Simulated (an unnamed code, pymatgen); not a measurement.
# Indexing a powder pattern

Radiation: neutrons of λ = 2.41 Å. One phase. It contains Pt, Cu and H. Its calculated density is 12.28 g/cm³.

Calculated pattern (pymatgen): kinematic powder neutron diffraction, constant wavelength, bound coherent scattering lengths of natural elements, Lorentz factor 1/(sin² θ cos θ), nuclear scattering alone, isotropic B of 0.17 Å² (Pt), 0.29 Å² (Cu) and 0.53 Å² (H). Listed are lines of intensity 1 or more between 10° and 150°.

2θ in degrees (relative intensity): 25.861 (6.2), 53.172 (3.0), 65.287 (100), 65.304 (100), 73.349 (25), 79.258 (3.7), 84.337 (11), 96.549 (5.7), 115.237 (9.4), 115.308 (9.4), 121.770 (1.5), 121.845 (1.5), 127.936 (40), 145.786 (3.8), 145.901 (3.8)

**Task.** Index the lines, give the cell and say what the absences tell of the space group.

A cell with orthorhombic axes accounts for every line: 1/d² = h²/a² + k²/b² + l²/c². Least squares over the listed lines gives 1/a² = 0.122887, 1/b² = 0.122791 and 1/c² = 0.008621 Å⁻².

| 2θ (°) | 1/d² obs | hkl | 1/d² calc |
| --- | --- | --- | --- |
| 25.861 | 0.03448 | 002 | 0.03449 |
| 53.172 | 0.13794 | 004 | 0.13794 |
| 65.287 | 0.20038 | 013 | 0.20038 |
| 65.304 | 0.20048 | 103 | 0.20048 |
| 73.349 | 0.24568 | 110 | 0.24568 |
| 79.258 | 0.28016 | 112 | 0.28016 |
| 84.337 | 0.31037 | 006 | 0.31037 |
| 96.549 | 0.38362 | 114 | 0.38362 |
| 115.237 | 0.49116 | 020 | 0.49116 |
| 115.308 | 0.49155 | 200 | 0.49155 |
| 121.770 | 0.52565 | 022 | 0.52565 |
| 121.845 | 0.52603 | 202 | 0.52603 |
| 127.936 | 0.55604 | 116 | 0.55604 |
| 145.786 | 0.62910 | 024 | 0.62910 |
| 145.901 | 0.62949 | 204 | 0.62949 |

Cell: a = 2.8526 Å, b = 2.8538 Å, c = 10.7700 Å; volume 87.7 Å³. The axes may be named in another order, which changes the symbols below.

All indices obey h+k+l=2n, so the lattice is body-centred (I). The space group sets no further condition on zones or rows. Absences alone leave I222, I2_12_12_1, I2mm, Im2m, Imm2 and Immm; intensities must choose among them.

The cell's mass is ρV/1.6605 = 648 u, which 2 × Cu2H2Pt (324.19 u each) matches.

Structure used (Cu₂H₂Pt, Immm (no. 71)):

| site | atom | x | y | z |
| --- | --- | --- | --- | --- |
| 2a | Pt | 0 | 0 | 0 |
| 4i | Cu | 1/2 | 1/2 | 0.8317 |
| 4i | H | 1/2 | 1/2 | 0.6629 |

A made-up structure: cell and coordinates come from a PBEsol relaxation of a made-up starting structure.

Measured cost of the runs behind these results (Cu2H2Pt), all on 4 threads of Intel Xeon Platinum 8559C (Emerald Rapids), shared host:

| program | run | level | atoms | k-mesh | cutoff | wall time |
| --- | --- | --- | --- | --- | --- | --- |
| pymatgen | neutron powder pattern | – | – | – | – | 1.2 s |
| unnamed code | cell relaxation | PBEsol, spin-polarised | 5 | 13×13×13 | 420 eV | 1.8 min |

[A formula made up here can match a known compound.]
